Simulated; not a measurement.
## 5-layer 1T-SnSTe (AA) in a perpendicular field

Wanted: the out-of-plane response of the 5-layer 1T-SnSTe (AA). A positive field points along +c.

Main program and level: unnamed code; plane-wave DFT, PBE-D3(BJ), built-in PAW.

## 1. Set-up

The cell holds 15 atoms: 5 Te, 5 Sn and 5 S. Cell: a = 3.742 Å, b = 3.742 Å, c = 80.553 Å, α = 90.0°, β = 90.0°, γ = 120.0°. Regions: layer 1: 1T-SnSTe, 3 atoms (1 Te, 1 Sn and 1 S); layer 2: 1T-SnSTe, 3 atoms (1 Te, 1 Sn and 1 S); layer 3: 1T-SnSTe, 3 atoms (1 Te, 1 Sn and 1 S); layer 4: 1T-SnSTe, 3 atoms (1 Te, 1 Sn and 1 S); layer 5: 1T-SnSTe, 3 atoms (1 Te, 1 Sn and 1 S). Vacuum lies along c.

## 2. Relaxing the slab

The starting cell is a guess, so the in-plane lattice and the atoms are relaxed first, with the slab cut off from its images along the normal.

Contents of input.yaml:

```yaml
crystal:
  lattice:
    - [3.7422765, 0.0, 0.0]
    - [-1.87113825, 3.240906517, 0.0]
    - [0.0, 0.0, 80.5526142394]
  atoms:
    - { symbol: Te, position: [0.6666666667, 0.3333333333, 0.3463574741] }
    - { symbol: Sn, position: [0.0, 0.0, 0.3654269441] }
    - { symbol: S, position: [0.3333333333, 0.6666666667, 0.3765305836] }
    - { symbol: Te, position: [0.6666666667, 0.3333333333, 0.4156354597] }
    - { symbol: Sn, position: [0.0, 0.0, 0.4347049297] }
    - { symbol: S, position: [0.3333333333, 0.6666666667, 0.4458085692] }
    - { symbol: Te, position: [0.6666666667, 0.3333333333, 0.4849134453] }
    - { symbol: Sn, position: [0.0, 0.0, 0.5039829152] }
    - { symbol: S, position: [0.3333333333, 0.6666666667, 0.5150865547] }
    - { symbol: Te, position: [0.6666666667, 0.3333333333, 0.5541914308] }
    - { symbol: Sn, position: [0.0, 0.0, 0.5732609008] }
    - { symbol: S, position: [0.3333333333, 0.6666666667, 0.5843645403] }
    - { symbol: Te, position: [0.6666666667, 0.3333333333, 0.6234694164] }
    - { symbol: Sn, position: [0.0, 0.0, 0.6425388864] }
    - { symbol: S, position: [0.3333333333, 0.6666666667, 0.6536425259] }
  periodic: [true, true, false]
kpoints:
  mp_grid: { grid: [12, 12, 1] }
hamiltonian:
  xc: pbe
  dispersion: d3bj
scf:
  occupations: { method: fermi_dirac, width: 0.05 }
  convergence: { dr2_threshold: 1.0e-09 }
relax:
  f_tol: 0.004
  max_steps: 90
  cell: {}
output:
  write_potential: true
  write_density: true
  volumetric_format: npy
```

Started as:

```console
> dft run input.yaml --threads 4 --pin off --max-ram 12288MiB --backend cpu --events-out ev --progress --plain --runs-dir out
```

Numbers of over 12 decimals in the logs are rounded to 6 here.

Output:

```text
Warning: relax.cell: scf.convergence.dr2_threshold = 1e-9 eV is looser than the 1.24198485441e-10 eV advised for a relaxation that steers and ends on the stress (1e-10 eV for each atom of the cell: 15, times the square of relax.cell.stress_2d_tol = 0.05 N/m over 34.8 Å (the atoms' height at the walk's start and 5 Å past either face), 1.439e-2 GPa, over a crystal's default 0.05). What an SCF threshold leaves in a stress goes as its square root, and in the free energy as the threshold itself, and one threshold admits the most on a small cell: [figures from the program's tests cut] Set scf.convergence.dr2_threshold to 1.24198485441e-10 eV or tighter. [rest of the remark cut]
Engine: dft, aarch64-unknown-linux-gnu
Pseudopotentials: kind: paw
Pseudopotential: Te, paw, valence charge 16, recommended cutoff 420 eV (normal), Te.paw
Pseudopotential: Sn, paw, valence charge 14, recommended cutoff 420 eV (normal), Sn.paw
Pseudopotential: S, paw, valence charge 6, recommended cutoff 420 eV (normal), S.paw
Functional definition: PBE
  parameter kappa = 0.804
  parameter beta = 0.066725
  exchange = pbe_x(kappa = kappa, mu = beta*pi^2/3)
  correlation = pbe_c(beta = beta)
Crystal: 15 atoms, lattice volume = 976.972 Å³
Basis set: ecut = 420 eV, 19181 PW (Γ), exchange–correlation on 54×54×1080 points (8 copies of the dense FFT grid, shifted against one another)
Bands: 108, of which v1, the nominal top of the filled ones, is band 90 counted from 1 (89 counted from 0)
Symmetry: 6 space group operations
Space group: P3m1 (ITA 156), of the structure as read, at distance tolerance 9.9e-5 Å
k-points: 19 of 144 (time reversal used)
Non-local potential: Te, projectors of the file, l = 0: 2, l = 1: 2, l = 2: 2, l = 3: 2
Non-local potential: Sn, projectors of the file, l = 0: 2, l = 1: 2, l = 2: 2, l = 3: 2
Non-local potential: S, projectors of the file, l = 0: 2, l = 1: 2, l = 2: 2
PAW form: soft (Blöchl's): semilocal exchange-correlation on the pseudo side does not see the compensation charge
PAW one-centre angular grid: Te, 590 points (default); XC on 64 Gauss nodes
PAW one-centre angular grid: Sn, 590 points (default); XC on 64 Gauss nodes
PAW one-centre angular grid: S, 110 points (default); XC on 64 Gauss nodes
Initial density: superposition of atomic densities (neutral atoms: chi_scale 0, normalization atom), corrected by the library's trained network
Initial wavefunctions: pseudopotential atomic-orbital guess
Functional: x = pbe(κ = 0.804, μ = 0.219515), c = pbe(β = 0.066725)
SCF iter   1: F=—  HF=-69525.673265 eV  |F-HF|=—  |Δ(HF+E_count)|=         —  Δρ=2.97e-3  dr2=9.69e-1  ethr=1.77e-3  ⟨swp⟩=14.9  Hψ=14646  notcnv=0  defer=91
preconditioner: auto → LDOS  [metal: Δε(μ)=0.078 eV  Ē_g=16.089 eV  σ=0.050 eV  W_gap=0.37  n_scr=154 (ndim 8)  ℏωp=13.5 eV  f_vac=0.648  D(μ)=1.57/eV (n_scr^D=12)  β→1.0]
SCF iter   2: F=—  HF=-69525.682453 eV  |F-HF|=—  |Δ(HF+E_count)|=   9.19e-3  Δρ=2.56e-3  dr2=2.79e-1  ethr=5.38e-4  ⟨swp⟩=4.3  Hψ=4554  notcnv=0  defer=181
SCF iter   3: F=—  HF=-69525.633337 eV  |F-HF|=—  |Δ(HF+E_count)|=   4.91e-2  Δρ=8.21e-4  dr2=7.97e-2  ethr=1.55e-4  ⟨swp⟩=3.9  Hψ=3950  notcnv=0  defer=179
SCF iter   4: F=—  HF=-69525.627203 eV  |F-HF|=—  |Δ(HF+E_count)|=   6.13e-3  Δρ=5.25e-4  dr2=2.76e-2  ethr=4.43e-5  ⟨swp⟩=3.0  Hψ=3581  notcnv=0  defer=179
SCF iter   5: F=—  HF=-69525.624105 eV  |F-HF|=—  |Δ(HF+E_count)|=   3.10e-3  Δρ=2.40e-4  dr2=4.51e-3  ethr=1.54e-5  ⟨swp⟩=2.4  Hψ=2462  notcnv=0  defer=179
SCF iter   6: F=—  HF=-69525.623593 eV  |F-HF|=—  |Δ(HF+E_count)|=   5.11e-4  Δρ=9.38e-5  dr2=5.26e-4  ethr=2.50e-6  ⟨swp⟩=2.8  Hψ=3184  notcnv=0  defer=179
SCF iter   7: F=—  HF=-69525.623547 eV  |F-HF|=—  |Δ(HF+E_count)|=   4.62e-5  Δρ=3.32e-5  dr2=7.06e-5  ethr=2.92e-7  ⟨swp⟩=3.1  Hψ=3518  notcnv=0  defer=179
SCF iter   8: F=—  HF=-69525.623429 eV  |F-HF|=—  |Δ(HF+E_count)|=   1.18e-4  Δρ=1.82e-5  dr2=1.66e-5  ethr=3.92e-8  ⟨swp⟩=3.1  Hψ=3607  notcnv=0  defer=179
SCF iter   9: F=—  HF=-69525.623433 eV  |F-HF|=—  |Δ(HF+E_count)|=   4.11e-6  Δρ=8.44e-6  dr2=2.24e-6  ethr=9.24e-9  ⟨swp⟩=2.9  Hψ=3358  notcnv=0  defer=179
SCF iter  10: F=—  HF=-69525.623658 eV  |F-HF|=—  |Δ(HF+E_count)|=   2.24e-4  Δρ=4.40e-6  dr2=4.55e-7  ethr=1.24e-9  ⟨swp⟩=2.9  Hψ=3426  notcnv=0  defer=179
SCF iter  11: F=—  HF=-69525.623658 eV  |F-HF|=—  |Δ(HF+E_count)|=   8.73e-8  Δρ=2.33e-6  dr2=1.36e-7  ethr=2.53e-10  ⟨swp⟩=3.0  Hψ=3157  notcnv=0  defer=179
SCF iter  12: F=—  HF=-69525.623658 eV  |F-HF|=—  |Δ(HF+E_count)|=   4.30e-8  Δρ=8.57e-7  dr2=1.57e-8  ethr=7.56e-11  ⟨swp⟩=2.8  Hψ=3177  notcnv=0  defer=179
SCF iter  13: F=—  HF=-69525.623658 eV  |F-HF|=—  |Δ(HF+E_count)|=   1.30e-8  Δρ=3.00e-7  dr2=1.12e-9  ethr=8.74e-12  ⟨swp⟩=3.3  Hψ=3901  notcnv=0  defer=179
SCF iter  14: F=-69525.623658 eV  HF=-69525.623658 eV  |F-HF|=5.81e-9  |Δ(HF+E_count)|=  9.31e-10  Δρ=1.07e-7  dr2=3.72e-10  ethr=1.00e-12  ⟨swp⟩=11.5  Hψ=15153  notcnv=0
SCF 1 converged in 14 iterations: F = -69525.623658 eV  dr2 = 3.72e-10
  greatest PAW one-centre occupation: 0.998 electrons in one spin orbital (limit 2), on the Te atom at site 12 (counted from 0), in its partial waves of l = 2
relax step   1: F+E_penalty+E_count = -69525.62365787 eV  Δ(F+E_penalty+E_count) = +0.000e0 eV  max|allowed force component| = 5.595e0 eV/Å  Δτ_max = 0.0000 Å  P = +101.469 N/m  Ω = 976.972 Å³  fix = [c, alpha, beta]  reactions: c +0.000 N/m  (14 SCF iters, accepted)
Crystal: 15 atoms, lattice volume = 1027.124 Å³
Basis set: ecut = 420 eV, 20033 PW (Γ), exchange–correlation on 54×54×1080 points (8 copies of the dense FFT grid, shifted against one another)
Initial density: handed on by an earlier stage of this run
Initial wavefunctions: those handed on with the density
iter 1 solved again at ethr=5.05e-4 eV; its pass at ethr=3.10e-3 eV (dr2=9.09e-1 eV) is discarded
SCF iter   1: F=—  HF=-69534.902531 eV  |F-HF|=—  |Δ(HF+E_count)|=         —  Δρ=6.50e-3  dr2=8.98e-1  ethr=5.05e-4  ⟨swp⟩=7.1  Hψ=12589  notcnv=0  defer=15
preconditioner: auto → LDOS  [metal: Δε(μ)=0.033 eV  Ē_g=9.248 eV  σ=0.050 eV  W_gap=0.16  n_scr=166 (ndim 8)  ℏωp=10.4 eV  f_vac=0.644  D(μ)=3.10/eV (n_scr^D=18)  β→1.0]
SCF iter   2: F=—  HF=-69534.975249 eV  |F-HF|=—  |Δ(HF+E_count)|=   7.27e-2  Δρ=5.04e-3  dr2=7.71e-1  ethr=4.99e-4  ⟨swp⟩=6.2  Hψ=4577  notcnv=0  defer=68
SCF iter   3: F=—  HF=-69534.771602 eV  |F-HF|=—  |Δ(HF+E_count)|=   2.04e-1  Δρ=1.11e-3  dr2=3.42e-2  ethr=4.29e-4  ⟨swp⟩=4.0  Hψ=3838  notcnv=0  defer=143
[...]
relax step  12: F+E_penalty+E_count = -69538.53416812 eV  Δ(F+E_penalty+E_count) = -3.476e-4 eV  max|allowed force component| = 2.806e-3 eV/Å  Δτ_max = 0.0104 Å  P = -0.000 N/m  Ω = 1035.775 Å³  energy of the carried Pulay correction = -9.876e-3 eV  fix = [c, alpha, beta]  reactions: c -0.000 N/m  (7 SCF iters, accepted)
relax step  13: F+E_penalty+E_count = -69538.53414817 eV  Δ(F+E_penalty+E_count) = +1.996e-5 eV  max|allowed force component| = 6.913e-4 eV/Å  Δτ_max = 0.0092 Å  P = -0.005 N/m  Ω = 1036.013 Å³  energy of the carried Pulay correction = -9.914e-3 eV  fix = [c, alpha, beta]  reactions: c -0.000 N/m  (8 SCF iters, accepted)
relax step  14: F+E_penalty+E_count = -69538.53972785 eV  Δ(F+E_penalty+E_count) = -5.580e-3 eV  max|allowed force component| = 8.127e-4 eV/Å  Δτ_max = 0.0000 Å  P = -0.103 N/m  Ω = 1036.013 Å³  fix = [c, alpha, beta]  reactions: c -0.000 N/m  stress off target by 1.03e-1 N/m on what of the cell is left free  SCF on the basis re-selected at this cell (its energy is not comparable with the rows above)  (6 SCF iters)
relax step  15: F+E_penalty+E_count = -69538.53983639 eV  Δ(F+E_penalty+E_count) = -1.085e-4 eV  max|allowed force component| = 2.793e-3 eV/Å  Δτ_max = 0.0065 Å  P = +0.002 N/m  Ω = 1035.113 Å³  energy of the carried Pulay correction = +7.743e-5 eV  fix = [c, alpha, beta]  reactions: c +0.000 N/m  (7 SCF iters, accepted)
iter 1 solved again at ethr=2.64e-7 eV; its pass at ethr=3.10e-3 eV (dr2=4.75e-4 eV) is discarded
SCF iter   1: F=—  HF=-69538.539731 eV  |F-HF|=—  |Δ(HF+E_count)|=         —  Δρ=1.05e-6  dr2=2.02e-8  ethr=2.64e-7  ⟨swp⟩=5.9  Hψ=20284  notcnv=0
eigensolver tolerance schedule: the retry pair's looser diagonalisation over-reported the residual by 23570.74 of it (diagonalisation noise at an unbounded share of the residual, at the tolerance the schedule requests for it); recorded, not acted on — ethr = c·dr2/N_el stays at c = 1.0e-1
SCF iter   2: F=—  HF=-69538.539771 eV  |F-HF|=—  |Δ(HF+E_count)|=   4.02e-5  Δρ=1.43e-6  dr2=2.47e-8  ethr=1.12e-11  ⟨swp⟩=6.3  Hψ=8617  notcnv=0
SCF iter   3: F=—  HF=-69538.539771 eV  |F-HF|=—  |Δ(HF+E_count)|=   6.27e-9  Δρ=5.79e-7  dr2=6.83e-9  ethr=1.12e-11  ⟨swp⟩=2.3  Hψ=3434  notcnv=0
SCF iter   4: F=—  HF=-69538.539771 eV  |F-HF|=—  |Δ(HF+E_count)|=   3.87e-9  Δρ=4.36e-7  dr2=2.99e-9  ethr=3.80e-12  ⟨swp⟩=2.0  Hψ=2645  notcnv=0
SCF iter   5: F=-69538.539771 eV  HF=-69538.539771 eV  |F-HF|=1.79e-9  |Δ(HF+E_count)|=   2.15e-9  Δρ=2.02e-7  dr2=6.50e-10  ethr=1.00e-12  ⟨swp⟩=15.5  Hψ=18367  notcnv=0
SCF 16 converged in 5 iterations: F = -69538.539771 eV  dr2 = 6.50e-10
relax step  16: F+E_penalty+E_count = -69538.53977091 eV  Δ(F+E_penalty+E_count) = +6.549e-5 eV  max|allowed force component| = 2.791e-3 eV/Å  Δτ_max = 0.0000 Å  P = +0.002 N/m  Ω = 1035.113 Å³  fix = [c, alpha, beta]  reactions: c +0.000 N/m  stress off target by 1.76e-3 N/m on what of the cell is left free  SCF on the basis re-selected at this cell (its energy is not comparable with the rows above)  (5 SCF iters)
basis re-selected at this cell: Δ(F+E_penalty+E_count) = +6.549e-5 eV, ΔP = -0.000 N/m vs the last step (what re-selecting the basis moved, of the pressure what is left beyond the Pulay correction that the steps carried, after the strain that the cell walked since its last selection, with what the two solves' SCF thresholds leave and, on support functions, any second-order correction that the steps lacked; it is no m [...]
WARN: The output density's exchange-correlation potential varies sharply where the density is thin. Do not read a vacuum level from v_tot or v_xc, or from such a field of the output density. On a cell that repeats whose density bears no net charge and no dipole along the vacuum's axis use v_es (v_loc + v_h of the components); under efield.dipole_correction with no amplitude use v_es + v_field, which holds any externa [...]
SCF converged after 5 iterations
Free energy (F): -69538.539771 eV
Harris-Foulkes:  -69538.539771 eV  (|F-HF|=1.79e-9)
Internal energy: -69538.490272 eV  (E = F + TS)
E sigma→0 (E₀):  -69538.515022 eV
Entropy (-TS):   -0.049499 eV (-3.300 meV/atom)
Fermi energy:    -5.129588 eV
--- Per-component energies (eV) ---
  E_band       = -4281.136130
  E_kinetic    = 2368.248823
  E_local      = -2274355.157862  (includes V_loc(G=0)·N_el)
  E_nonlocal   = -1563.524990
  E_hartree    = 1137213.934035
  E_xc         = -3012.528984
  E_vxc        = -1430.045689  (∫ρ·V_xc dr)
  E_paw        = -47012.627388  (= ΣΔE_a)
  E_vpaw       = -3728.528151  (= ΣTr[D̂ρ^β])
  E_aug_tail   = -0.000926  (compensation charges beyond the density's cutoff)
  E_ewald      = 1116828.520678
  E_disp       = -5.353659  (pairwise vdW)
  E_smearing   = -0.049499  (= −TS)
  E_closure    = -0.000000  (closes the sum)
  Σ components = -69538.539771   (vs F -69538.539771, Δ=0.00e0)
--- Forces (eV/Å), atoms counted from 1 ---
  atom   1  Te     0.00000000     0.00000000    -0.00032056
  atom   2  Sn    -0.00000000     0.00000000     0.00230425
  atom   3  S      0.00000000     0.00000000    -0.00189124
  atom   4  Te     0.00000000     0.00000000     0.00012380
  atom   5  Sn    -0.00000000    -0.00000000     0.00046687
  atom   6  S     -0.00000000     0.00000000    -0.00058991
  atom   7  Te     0.00000000     0.00000000    -0.00061957
  atom   8  Sn    -0.00000000    -0.00000000     0.00126566
  atom   9  S      0.00000000     0.00000000    -0.00082907
  atom  10  Te     0.00000000     0.00000000    -0.00066119
  atom  11  Sn    -0.00000000    -0.00000000     0.00279165
  atom  12  S      0.00000000     0.00000000    -0.00194355
  atom  13  Te     0.00000000     0.00000000     0.00012851
  atom  14  Sn    -0.00000000    -0.00000000     0.00225919
  atom  15  S      0.00000000     0.00000000    -0.00247807
  max |Σ_I F_I| component: 6.76e-6 eV/Å
--- 2D stress c σ (N/m, compression-positive) ---
        0.001763      -0.000000       0.000000
       -0.000000       0.001763       0.000000
        0.000000       0.000000       0.000000
  P = ½ c Tr σ = 0.0018 N/m
--- Band table (eV; the first three rows and the last of 19) ---
  k-point 0: bands = [... 86 lower, -4.8923, -4.8596, -4.8596, -4.8356, -4.8356, -4.6819, -4.2966, -3.9796, ... 14 higher]
  k-point 1: bands = [... 86 lower, -5.0311, -4.9846, -4.9459, -4.9182, -4.4714, -4.2951, -4.0560, -3.8558, ... 14 higher]
  k-point 2: bands = [... 86 lower, -5.2796, -5.2070, -5.1442, -5.0980, -4.2021, -4.1070, -3.9758, -3.8361, ... 14 higher]
  k-point 18: bands = [... 86 lower, -6.6063, -6.4216, -6.2355, -5.9445, -5.2365, -4.9766, -4.6307, -4.2834, ... 14 higher]
  the weakly bound empty levels are not read free of the cell's end (no_gap_told)
--- Relaxed structure (14 steps of the walk, 14 accepted, 2 SCFs on fresh bases) ---
  F+E_penalty+E_count = -69538.53977091 eV   max|allowed force component| = 2.791e-3 eV/Å   (the final SCF, on the basis selected at the relaxed cell)
  cell:  # Å, volume = 1035.1128 Å³
    - [3.852022, 0, 0]
    - [-1.926011, 3.335949, 0]
    - [0, 0, 80.5526142394]
  atoms:
    - { symbol: Te, position: [0.666667, 0.333333, 0.325967] }
    - { symbol: Sn, position: [0, 0, 0.349452] }
    - { symbol: S, position: [0.333333, 0.666667, 0.367377] }
    - { symbol: Te, position: [0.666667, 0.333333, 0.402866] }
    - { symbol: Sn, position: [0, 0, 0.426384] }
    - { symbol: S, position: [0.333333, 0.666667, 0.444424] }
    - { symbol: Te, position: [0.666667, 0.333333, 0.479593] }
    - { symbol: Sn, position: [0, 0, 0.503137] }
    - { symbol: S, position: [0.333333, 0.666667, 0.521170] }
    - { symbol: Te, position: [0.666667, 0.333333, 0.556437] }
    - { symbol: Sn, position: [0, 0, 0.579927] }
    - { symbol: S, position: [0.333333, 0.666667, 0.597955] }
    - { symbol: Te, position: [0.666667, 0.333333, 0.633404] }
    - { symbol: Sn, position: [0, 0, 0.657020] }
    - { symbol: S, position: [0.333333, 0.666667, 0.674800] }
```

Run time: 37 min. Hardware: 4 threads of Arm Neoverse N1, shared host; peak memory 3.5 GiB.

The steps of the relaxation:

```tsv
step	energy less that of the first step (eV)	largest force component (eV/Å)	volume (Å³)
1	0.0000	5.5952	976.97
2	-9.1417	3.1980	1027.12
3	-12.0432	1.1451	1035.39
4	-12.6636	0.2608	1060.37
5	-12.7749	0.1407	1072.16
6	-12.8221	0.0445	1070.06
7	-12.8597	0.0615	1057.20
8	-12.8886	0.0378	1046.81
9	-12.9056	0.0224	1037.57
10	-12.9102	0.0311	1034.03
11	-12.9102	0.0370	1036.22
12	-12.9105	0.0028	1035.78
13	-12.9105	0.0007	1036.01
14*	-12.9161	0.0008	1036.01
15	-12.9162	0.0028	1035.11
16*	-12.9161	0.0028	1035.11
```

Relaxation steps marked * repeat the geometry before them on a plane-wave basis chosen anew for their cell, so energy and pressure can jump there.

The run keeps the 6 symmetry operations that it works with, so distortions that break them were not tested.

```tsv
cell as run	before	after	change
a (Å)	3.742	3.852	+2.9 %
b (Å)	3.742	3.852	+2.9 %
```

The atoms that moved most (Å, along periodic axes as changes of fractional coordinates times the final cell, across vacuum about the mean position):

```tsv
atom	dx	dy	dz	length
S15	0.000	0.000	1.704	1.704
Te1	0.000	0.000	-1.642	1.642
Sn2	0.000	0.000	-1.287	1.287
Sn14	0.000	0.000	1.166	1.166
S12	0.000	0.000	1.095	1.095
Te4	0.000	0.000	-1.029	1.029
Te13	0.000	0.000	0.800	0.800
S3	0.000	0.000	-0.737	0.737
```

Numbers from this step:

| Quantity | Value |
| --- | --- |
| energy at zero smearing | -69538.5150 eV |

The lattice constant a goes from 3.742 to 3.852 Å.

(Continued in part 2 of 4.)

[Logs are printed without paths, hosts, clocks, repeated set-up lines and the standing remarks that a program may print on its own settings, such as how far it seeks lower states.]

[Hosts, paths, dates, database ids (printed as entryN), source tags and the programs' standing remarks are cut or masked in the printed files.]

[Maps of the electrostatic potential energy from the program leave out the sawtooth potential of an applied field or a dipole correction, so their vacuum need not be flat; planar profiles and work functions include it.]
